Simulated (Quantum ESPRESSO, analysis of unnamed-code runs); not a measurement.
# Plane-wave cutoff error of the highest hydrogen mode at the Mg–H complex in wurtzite AlN

Magnesium on an aluminium site is an acceptor in AlN, and hydrogen can passivate it by binding to a neighbouring nitrogen atom. The stretching mode of that N–H bond is a fingerprint of the complex. Computing it takes a relaxation followed by many force calculations on displaced atoms, so it is useful to know how far the total energy alone can tell the cutoff error of the frequency. We ask whether the two errors are proportional, and what that rule gives at 422 eV if only the energy is known there.

## From the missing waves to a frequency

Let the occupied states $\psi_i$, with energies $\varepsilon_i$ and occupations $f_i$, be solved in a basis that ends at the cutoff. In second order, with the response of the density neglected, the waves beyond the cutoff would lower the energy by

$$T=\sum_i f_i\sum_{G>G_c}\frac{|\langle G|H|\psi_i\rangle|^2}{G^2/2-\varepsilon_i}$$

in atomic units. For ultrasoft potentials, $H-\varepsilon_i S$ replaces $H$ in the matrix element, $S$ being the overlap operator. The large-$G$ components come from the regions near the nuclei, so $T$ is nearly a sum over atoms, and it falls quickly with the cutoff.

Along the stretching coordinate $u$, the truncated calculation sees $E(u)+T(u)$. To first order, the tail changes the force constant $k=E''$ directly and by shifting the equilibrium position:

$$\delta k=T''-\frac{E'''\,T'}{k}.$$

Now comes the main assumption: as the cutoff changes, $T(u)$ keeps its shape and only its size varies. Then $\delta k=\kappa\tau$, where $\tau$ is the tail per atom and $\kappa$ is constant. Since the wavenumber $y$ varies as $\sqrt{k}$ at fixed mode shape,

$$y=y_\infty+b_y\tau,\qquad b_y=\frac{\kappa\,y_\infty}{2k_\infty}.$$

We measure the energy error $x$ from the run at 789 eV, not from the complete basis. This leaves the slope unchanged and makes the intercept $a_y$ an estimate of the frequency at 789 eV.

## The data and the line

| quantity | symbol | value | unit | origin |
| --- | --- | --- | --- | --- |
| x at 422 eV (volume per atom 10.105 Å³) | $x_w$ | 38.23 | meV/atom | computed [1] |
| lowest cutoff | $E_1$ | 340 | eV | from the table |
| next cutoff among the rows | $E_2$ | 517 | eV | from the table |
| withheld cutoff | $E_w$ | 422 | eV | setting of the withheld run |
| y at the lowest cutoff | $y_1$ | 3046.7 | cm⁻¹ | computed [2] |
| y at the next one | $y_2$ | 3103.3 | cm⁻¹ | computed [2] |

[1] Computed: Quantum ESPRESSO 7.5, plane-wave DFT, LDA, GBRV 1.5 LDA potentials; relaxation of all atoms of a defect supercell at fixed charge in a uniform background.

[2] Computed: Quantum ESPRESSO 7.5, plane-wave DFT, LDA, GBRV 1.5 LDA potentials; harmonic modes of the atoms near the defect from central differences of forces, the other atoms held.

Rows of the fit: cutoff, volume per atom of the relaxed host, ground-state energy per atom x over that at 789 eV, and y = highest local mode (H) (computed: Quantum ESPRESSO 7.5, plane-wave DFT, LDA, GBRV 1.5 LDA potentials; harmonic modes of the atoms near the defect from central differences of forces, the other atoms held):

| cutoff (eV) | Ω (Å³) | x (meV/atom) | y (cm⁻¹) |
| --- | --- | --- | --- |
| 340 | 9.660 | 278.43 | 3046.7 |
| 517 | 10.251 | 3.86 | 3103.3 |
| 612 | 10.256 | 2.94 | 3104.0 |
| 789 | 10.253 | 0 | 3104.5 |

The means over the four rows are

$$\overline{x}=\frac{278.43+3.86+2.94+0}{4}=71.308\ \text{meV/atom},$$

$$\overline{y}=\frac{3046.7+3103.3+3104.0+3104.5}{4}=3089.6\ \text{cm}^{-1}.$$

Summing over the same rows gives

$$S_{xx}=\sum(x-\overline{x})^2=57210\ (\text{meV/atom})^2,$$

$$S_{xy}=\sum(x-\overline{x})(y-\overline{y})=-11860\ (\text{meV/atom})\,\text{cm}^{-1}.$$

The slope and intercept follow:

$$b_y=\frac{S_{xy}}{S_{xx}}=\frac{-11860}{57210}=-0.2073\ \text{cm}^{-1}/(\text{meV/atom}),$$

$$a_y=\overline{y}-b_y\overline{x}=3089.6+0.2073\times71.308=3104.4\ \text{cm}^{-1}.$$

The negative slope means that too small a basis softens the mode.

These rows hardly test the proportionality. Three of them lie close together near $x=0$, so the line is in effect drawn from that group to the single row at 340 eV. The test has to come from a point in between.

## The estimate at 422 eV

With the energy error at this cutoff,

$$y_w=a_y+b_yx_w=3104.4-0.2073\times38.23=3096.5\ \text{cm}^{-1}.$$

An error of 1 meV/atom in $x_w$ would move this by only 0.2 cm⁻¹. An error of 1 cm⁻¹ in the frequency at 340 eV would move it by roughly 0.1 cm⁻¹, because the point lies only about a seventh of the way towards that row.

For contrast, we interpolate in the cutoff itself between the two neighbouring rows:

$$y_w^{\rm lin}=y_1+(y_2-y_1)\frac{E_w-E_1}{E_2-E_1}=3046.7+56.60\times\frac{82}{177}=3072.9\ \text{cm}^{-1}.$$

The slope also gives the energy error that corresponds to a frequency error of 2 cm⁻¹:

$$x_{\rm tol}=\frac{2}{|b_y|}=\frac{2}{0.2073}=9.6\ \text{meV/atom}.$$

By this rule 517 eV is sufficient and 422 eV is not, with the run at 789 eV as the standard.

| step | symbol | value | unit |
| --- | --- | --- | --- |
| mean of x over the 4 rows | $\overline{x}$ | 71.308 | meV/atom |
| sum of squared deviations of x | $S_{xx}$ | 57210 | meV/atom² |
| mean of y over the rows | $\overline{y}$ | 3089.6 | cm⁻¹ |
| sum of products of the deviations of x and y | $S_{xy}$ | −11860 | meV/atom cm⁻¹ |
| slope of y against x | $b_{y}$ | −0.2073 | cm⁻¹/meV/atom |
| intercept of y | $a_{y}$ | 3104.4 | cm⁻¹ |
| y at the withheld cutoff, line in x | $y_w$ | 3096.5 | cm⁻¹ |
| y at the withheld cutoff, linear in the cutoff | $y_w^{\rm lin}$ | 3072.9 | cm⁻¹ |
| error of the energy that keeps y within 2 cm⁻¹ | $x_{\rm tol}$ | 9.6 | meV/atom |

| quantity | this estimate | held against | unit | estimate less reference |
| --- | --- | --- | --- | --- |
| y at the withheld cutoff: line in the energy error against its own runs | 3096.5 | 3095.6 (a) | cm⁻¹ | +0.90 |
| the same, linear in the cutoff | 3072.9 | 3095.6 (a) | cm⁻¹ | −23 |

(a) Full calculation, as in [2].

## Reading the comparison

The reference is the frequency computed at 422 eV with the same method; it did not enter the line. The line lies 0.90 cm⁻¹ too high. It predicts a drop of 7.9 cm⁻¹ from the intercept, where the full calculation gives 8.8 cm⁻¹, so proportionality holds here to about a tenth of the shift. The three upper rows lie within about 0.3 cm⁻¹ of the line, which suggests that the miss is more than numerical scatter.

Interpolation in the cutoff comes out 23 cm⁻¹ too low. The cause is shown by the energies: less than halfway from 340 to 517 eV, the energy error has already fallen by a factor of about seven. A straight line in the cutoff ignores this steep fall.

The square root in the frequency does not explain the smaller miss. Its curvature changes the estimate by less than 0.1 cm⁻¹.

The lattice constant is a better candidate, because the host cell was relaxed at each cutoff. Relative to 789 eV, the volume per atom is too small by about 0.59 Å³ at 340 eV and by about 0.15 Å³ at 422 eV, a ratio of one quarter. The frequency shifts from the same run, about 58 and 8.9 cm⁻¹, have a ratio of less than one sixth, much closer to that of the energy errors. A response linear in volume therefore cannot account for the whole drift.

It could account for the remainder. If compression softens the mode, a volume contribution of roughly 8 cm⁻¹ at 340 eV would be enough to close the gap at 422 eV. That sign is a conjecture. A modest change in the shape of the tail between the two cutoffs would have the same effect, and these data do not separate the two.

The rule covers only errors that shrink with the missing waves. Those of the supercell size, the zone-centre sampling and the functional are outside it, as is the anharmonicity of the N–H stretch, which is typically of order 100 cm⁻¹. A tolerance of 2 cm⁻¹ is thus useful for comparing similar calculations, but it is not an accuracy against a measured line.

## What the hit says about AlN

For this mode the answer is yes, to about a tenth of the shift at 422 eV. A plausible reason lies in the nitrogen atoms. Their compact 2p orbitals, with no p shell in the core beneath them, should supply most of the energy tail of AlN, and the highest mode stretches a bond made with those same orbitals. The energy per atom, although an average over the whole crystal, then follows the basis error that matters at the N–H bond.

Measured cost of this study's runs, whether or not they are used above (Quantum ESPRESSO's pw.x, LDA), on shared hosts:

| run | formula | atoms | k-mesh | cutoff | hardware | runs | wall time |
| --- | --- | --- | --- | --- | --- | --- | --- |
| cell relaxation | AlN | 4 | 8×8×4 | 421.8 eV | 4 MPI ranks of Intel Xeon Platinum 8259CL at 2.50GHz (Skylake/Cascade Lake) | 1 | 14 s |
| relaxation of atoms | MgAl47HN48 | 97 | – | 421.8 eV | 4 MPI ranks of Intel Xeon Platinum 8259CL at 2.50GHz (Skylake/Cascade Lake) | 1 | 8.6 min |
| SCF | MgAl47HN48 | 97 | – | 421.8 eV | 4 MPI ranks of Intel Xeon Platinum 8259CL at 2.50GHz (Skylake/Cascade Lake) | 24 | 32 to 43 s each |
| cell relaxation | AlN | 4 | 8×8×4 | 340.1 eV to 517 eV | 4 MPI ranks of Arm Neoverse V2 | 2 | 5.4 to 8.2 s each |
| relaxation of atoms | MgAl47HN48 | 97 | – | 340.1 eV to 517 eV | 4 MPI ranks of Arm Neoverse V2 | 2 | 2.8 to 9 min each |
| SCF | MgAl47HN48 | 97 | – | 340.1 eV to 517 eV | 4 MPI ranks of Arm Neoverse V2 | 48 | 10 to 40 s each |
| cell relaxation | AlN | 4 | 8×8×4 | 612.3 eV to 789.1 eV | 4 MPI ranks of Arm Neoverse V1 | 2 | 9.7 to 16 s each |
| relaxation of atoms | MgAl47HN48 | 97 | – | 612.3 eV to 789.1 eV | 4 MPI ranks of Arm Neoverse V1 | 2 | 11 to 17 min each |
| SCF | MgAl47HN48 | 97 | – | 612.3 eV to 789.1 eV | 4 MPI ranks of Arm Neoverse V1 | 48 | 36 to 77 s each |
